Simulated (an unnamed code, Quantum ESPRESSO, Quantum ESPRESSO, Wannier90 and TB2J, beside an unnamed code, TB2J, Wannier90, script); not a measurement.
**1 ML V on W(110), 1 substrate layers: exchange couplings from Wannier functions**

How far can couplings from a Wannier model of 1 ML V on W(110), 1 substrate layers be trusted?

Calculated with Quantum ESPRESSO, Wannier90 and TB2J, beside the unnamed code; PBEsol, plane waves, collinear spins.

This account leaves out most program logs.

In doubt: couplings from runs with rigid moments are approximate, which would bear on exchange couplings and what follows from them.

### Step 1. The structure

The cell holds 2 atoms: 1 W and 1 V. Cell: a = 2.741 Å, b = 2.741 Å, c = 16.200 Å, α = 90.0°, β = 90.0°, γ = 109.5°. pseudomorphic film on a typed substrate lattice, hard-sphere layer spacings, unrelaxed, 14 A of vacuum. Vacuum lies along c.

 

### Step 2. Self-consistent run

Isotropic couplings come from the two spin channels of a collinear state, so this run has no spin–orbit coupling. It also sets the energy scale for the windows.

Starting order: parallel moments.

Contents of scf.in:

```
&control
  calculation = 'scf', prefix = 'w', outdir = './tmp', pseudo_dir = './pseudo'
/
&system
  ibrav = 0, nat = 2, ntyp = 2
  ecutwfc = 71
  occupations = 'smearing', smearing = 'fd', degauss = 0.003675
  nbnd = 29
  nspin = 2
  starting_magnetization(1) = 0.107
  starting_magnetization(2) = 0.173
/
&electrons
  conv_thr = 1e-09, mixing_beta = 0.4, mixing_mode = 'plain', electron_maxstep = 100
/
CELL_PARAMETERS angstrom
 1.58234500 -2.23777400 0.00000000
 1.58234500 2.23777400 0.00000000
 0.00000000 0.00000000 16.20049700
ATOMIC_SPECIES
 W 1.0 W.upf
 V 1.0 V.upf
ATOMIC_POSITIONS crystal
 W 0.00000000 0.00000000 0.43208600
 V 0.50000000 0.50000000 0.56791400
K_POINTS automatic
 8 8 1 0 0 0
```

Run with:

```sh
$ OMP_NUM_THREADS=1 mpirun -n 4 pw.x -nk 4 -in scf.in > scf.out
```

Numbers from this step:

- Fermi energy: 1.707 eV
- magnetization: 0.81 μB
- absolute magnetization: 0.92 μB

Spin moment in the sphere by atom:

```csv
atom,spin moment in the sphere (μB)
W1,-0.034
V2,0.618
```

The run ends ferromagnetic; some typed moments changed sign, turned or fell under 0.15 μB.

### Step 3. Non-self-consistent run

This interface needs every point of a uniform mesh, without symmetry, and many empty states for the outer window.

Contents of nscf.in:

```
&control
  calculation = 'nscf', prefix = 'w', outdir = './tmp', pseudo_dir = './pseudo', verbosity = 'low'
/
&system
  ibrav = 0, nat = 2, ntyp = 2
  ecutwfc = 71
  occupations = 'smearing', smearing = 'fd', degauss = 0.003675
  nbnd = 89
  nspin = 2
  starting_magnetization(1) = 0.107
  starting_magnetization(2) = 0.173
  nosym = .true., noinv = .true.
/
&electrons
  conv_thr = 1e-09, mixing_beta = 0.4, mixing_mode = 'plain', electron_maxstep = 100, diago_full_acc = .true.
/
CELL_PARAMETERS angstrom
 1.58234500 -2.23777400 0.00000000
 1.58234500 2.23777400 0.00000000
 0.00000000 0.00000000 16.20049700
ATOMIC_SPECIES
 W 1.0 W.upf
 V 1.0 V.upf
ATOMIC_POSITIONS crystal
 W 0.00000000 0.00000000 0.43208600
 V 0.50000000 0.50000000 0.56791400
K_POINTS crystal
25
 0.0000000000 0.0000000000 0.0000000000 0.04000000
 0.0000000000 0.2000000000 0.0000000000 0.04000000
 0.0000000000 0.4000000000 0.0000000000 0.04000000
 ... (the rest of the uniform mesh)
```

Run with:

```sh
$ OMP_NUM_THREADS=1 mpirun -n 4 pw.x -nk 4 -in nscf.in > nscf.out
```

### Step 4. The interface to Wannier90, spin up

Overlaps and projections are written for Wannier90; the same call with spin_component = 'down' serves the other channel.

Contents of pw2wan.in:

```
&inputpp
  outdir = './tmp', prefix = 'w', seedname = 'w_up'
  write_mmn = .true., write_amn = .true., spin_component = 'up'
/
```

Run with:

```sh
$ OMP_NUM_THREADS=1 mpirun -n 4 pw2wannier90.x -in pw2wan.in > pw2wannier90_up.out
```

### Step 5. Wannier90, spin up

The subspace is chosen for smoothness across the zone with the frozen states kept; with no localisation steps the functions are the projections of the trial orbitals on that subspace.

Contents of w_up.win:

```
num_wann = 18
num_bands = 81
exclude_bands = 1-8
dis_win_max = 40.27
dis_froz_max = 4.71
dis_num_iter = 200
dis_conv_tol = 1e-7
dis_mix_ratio = 0.8
num_iter = 0
conv_tol = 1e-6
conv_window = 4
num_print_cycles = 50
guiding_centres = true
write_hr = true
write_xyz = true
begin projections
f=0.000000,0.000000,0.432086:s;p;d
f=0.500000,0.500000,0.567914:s;p;d
end projections
begin unit_cell_cart
ang
 1.58234500 -2.23777400 0.00000000
 1.58234500 2.23777400 0.00000000
 0.00000000 0.00000000 16.20049700
end unit_cell_cart
begin atoms_frac
W 0.00000000 0.00000000 0.43208600
V 0.50000000 0.50000000 0.56791400
end atoms_frac
mp_grid = 5 5 1
begin kpoints
 0.0000000000 0.0000000000 0.0000000000
 0.0000000000 0.2000000000 0.0000000000
 0.0000000000 0.4000000000 0.0000000000
 ... (the rest of the uniform mesh)
end kpoints
```

Run with:

```sh
$ OMP_NUM_THREADS=1 mpirun -n 4 wannier90.x w_up > wannier90_up.out
```

Wannier90's subspace iteration was stopped at its cap, which is common practice; the check of the interpolation is the first test of the model.

Read from the output:

```
gauge-invariant spread : 15.50 Å²
diagonal spread        : 0.06329 Å²
off-diagonal spread    : 15.62 Å²
total spread           : 31.19 Å²
```

Interpolated by postw90 (geninterp) along a path through the zone, the model misses the run's bands near the Fermi energy by 17 meV r.m.s. (99 meV at most).

### Step 6. Wannier90, spin down

w_dn.win is the same file as w_up.win; the overlaps are those of the other spin channel.

Run with:

```sh
$ OMP_NUM_THREADS=1 mpirun -n 4 wannier90.x w_dn > wannier90_dn.out
```

Wannier90's subspace iteration was stopped at its cap, which is common practice; the check of the interpolation is the first test of the model.

Numbers from this step:

| Property | Result |
| --- | --- |
| gauge-invariant spread | 15.53 Å² |
| diagonal spread | 0.06556 Å² |
| off-diagonal spread | 15.46 Å² |
| total spread | 31.06 Å² |

Interpolated by postw90 (geninterp) along a path through the zone, the model misses the run's bands near the Fermi energy by 16 meV r.m.s. (83 meV at most).

### Step 7. Couplings by TB2J, mesh 9×9×1

TB2J builds Green's functions from the two spin models and rotates the on-site exchange splitting of each magnetic atom.

Run with:

```sh
$ OMP_NUM_THREADS=1 wann2J.py --posfile POSCAR --efermi 1.7074 --kmesh 9 9 1 --elements V W --prefix_up w_up --prefix_down w_dn --emin -8.1 --nz 60 --rcut 8 --np 1 --output_path TB2J_results > tb2j.out
```

exchange.out, its first lines:

```text
==========================================================================================
Information:
Exchange parameters generated by TB2J 0.9.22
 Input from collinear Wannier90 data.
 Tight binding data from ./.
 Prefix of wannier function files:w_up and w_dn.
Warning: Please check if the noise level of Wannier function Hamiltonian to make sure it is much smaller than the exchange values.

Wannier90 WS interpolation: global ndegen Wigner-Seitz weights (scheme 1).

==========================================================================================
Cell (Angstrom):
1.58234500  -2.23777400  0.00000000
1.58234500  2.23777400  0.00000000
0.00000000  0.00000000  16.20049700

==========================================================================================
Atoms:
(Note: charge and magmoms only count the wannier functions.)
Atom number        x             y             z       w_charge  w_magmom
W1              0.00000000    0.00000000    7.00000795    5.7823   -0.0691
V1              1.58234500    0.00000000    9.20048905    5.1190    0.7759
Total                                                    10.9013    0.7068

==========================================================================================
Orbitals used in decomposition:
The name of the orbitals for the decomposition:
W1 : ['orb_1', 'orb_2', 'orb_3', 'orb_4', 'orb_5', 'orb_6', 'orb_7', 'orb_8', 'orb_9']
V1 : ['orb_1', 'orb_2', 'orb_3', 'orb_4', 'orb_5', 'orb_6', 'orb_7', 'orb_8', 'orb_9']

==========================================================================================
Exchange:
    i      j          R        J_iso(meV)          vector          distance(A)
----------------------------------------------------------------------------------------
   W1    V1    ( -1,  -1,   0) -0.3673   (-1.582,  0.000,  2.200)  2.710
J_iso: -0.3673
Combined J tensor (meV) [J = Jiso*I + DMI_antisymmetric + Jani_symmetric]:
[[-0.367  0.     0.   ]
 [ 0.    -0.367  0.   ]
 [ 0.     0.    -0.367]]
----------------------------------------------------------------------------------------
   W1    V1    (  0,   0,   0) -0.3677   ( 1.582,  0.000,  2.200)  2.710
J_iso: -0.3677
Combined J tensor (meV) [J = Jiso*I + DMI_antisymmetric + Jani_symmetric]:
[[-0.368  0.     0.   ]
 [ 0.    -0.368  0.   ]
 [ 0.     0.    -0.368]]
----------------------------------------------------------------------------------------
   V1    W1    (  0,   0,   0) -0.3677   (-1.582,  0.000, -2.200)  2.710
J_iso: -0.3677
Combined J tensor (meV) [J = Jiso*I + DMI_antisymmetric + Jani_symmetric]:
[[-0.368  0.     0.   ]
 [ 0.    -0.368  0.   ]
 [ 0.     0.    -0.368]]
----------------------------------------------------------------------------------------
   V1    W1    (  1,   1,   0) -0.3673   ( 1.582,  0.000, -2.200)  2.710
J_iso: -0.3673
Combined J tensor (meV) [J = Jiso*I + DMI_antisymmetric + Jani_symmetric]:
[[-0.367  0.     0.   ]
 [ 0.    -0.367  0.   ]
```

### Step 8. The force theorem without a model

The same theorem can be summed over the plane-wave states with the whole exchange field, which needs no model and serves as the reference.

Contents of input.yaml:

```yaml
crystal:
  lattice:
    - [1.582345, -2.237774, 0.0]
    - [1.582345, 2.237774, 0.0]
    - [0.0, 0.0, 16.200497]
  atoms:
    - { symbol: W, position: [0.0, 0.0, 0.432086], spin: 1.0 }
    - { symbol: V, position: [0.5, 0.5, 0.567914], spin: 1.5 }
magnetization:
  spin_polarized: true
kpoints:
  mp_grid: { grid: [8, 8, 1] }
scf:
  occupations: { method: fermi_dirac, width: 0.1 }
  max_iter: 120
hamiltonian:
  xc: pbesol
output:
  eigenstates:
    nscf_kmesh: { grid: [10, 10, 1] }
    top_band: c40
    exchange_couplings: { magnetic: [{ species: V }, { species: W }], moments: rigid }
```

Run with:

```sh
$ dft run input.yaml --threads 4 --pin off --max-ram 8192MiB --backend cpu --events-out ev --progress --plain --runs-dir out
```

The job ended after 9.3 s (4 threads; peak memory 0.6 GiB; 35 s of CPU time).

Both sets by shell (meV; means, or a range where the pairs of a shell differ clearly):

| pair | distance (Å) | pairs | TB2J | without a model |
| --- | --- | --- | --- | --- |
| V-W opposed | 2.710 | 4 | -0.367 | 0.136 |
| V-V | 2.741 | 4 | 0.281 | 2.07 |
| W-W | 2.741 | 4 | 0.0024 | 0.00426 |
| V-W opposed | 3.138 | 4 | -0.0842 | 0.0450 |
| V-V | 3.165 | 2 | 0.942 | 0.424 |
| W-W | 3.165 | 2 | -0.0074 | 6.6e-4 |
| V-W opposed | 4.457 | 8 | -0.0349 | 0.0129 |
| V-V | 4.476 | 2 | -0.595 | -0.245 |

### Step 9. Summary of results

| Item | Value |
| --- | --- |
| J of V-V at 2.741 Å, TB2J (E = −Σ J e·e, ordered pairs) | 0.281 meV |
| J of V-V at 2.741 Å, without a model | 2.07 meV |
| r.m.s. difference over the listed pairs | 91 % of the reference |

**Reading.** For the strongest shell of the reference, V-V at 2.741 Å, TB2J gives 0.281 meV and the sum without a model 2.07 meV; over all listed pairs the two differ by 91 % of the reference (r.m.s.). The TB2J set misses by more than a quarter, so it isn't confirmed. TB2J takes the on-site part of the exchange splitting and leaves out spin-dependent hoppings, so its couplings hang on the Wannier functions; known faults of TB2J with misplaced Wannier centres can add to a miss. The reference is free of that choice, but its convergence in the mesh wasn't tested. Potentials (norm-conserving and PAW), meshes and smearings (0.05 and 0.1 eV) differ too, and the largest site moments are 0.62 and 0.43 μB. W holds only a small induced moment, for which a rigid rotation means little. Both rotate rigid moments at a frozen potential, which can miss size and sign. The run left the typed order; the couplings belong to the state that it reached.

[Logs and program files are shortened in this print: banners, set-up blocks, solver, clock and traceback lines can be left out without a mark of their own.]

[Logs are printed without paths, hosts, clocks, repeated set-up lines and the standing remarks that a program may print on its own settings, such as how far it seeks lower states.]

[Hosts, paths, dates, database ids (printed as entryN), source tags and the programs' standing remarks are cut or masked in the printed files.]

[Where a cell is said to come from a database of computed structures, the database is the Materials Project.]

[Lattice constants of own cells that a recipe calls measured were typed without a cited source.]

[This study's Quantum ESPRESSO runs used version 7.5.]
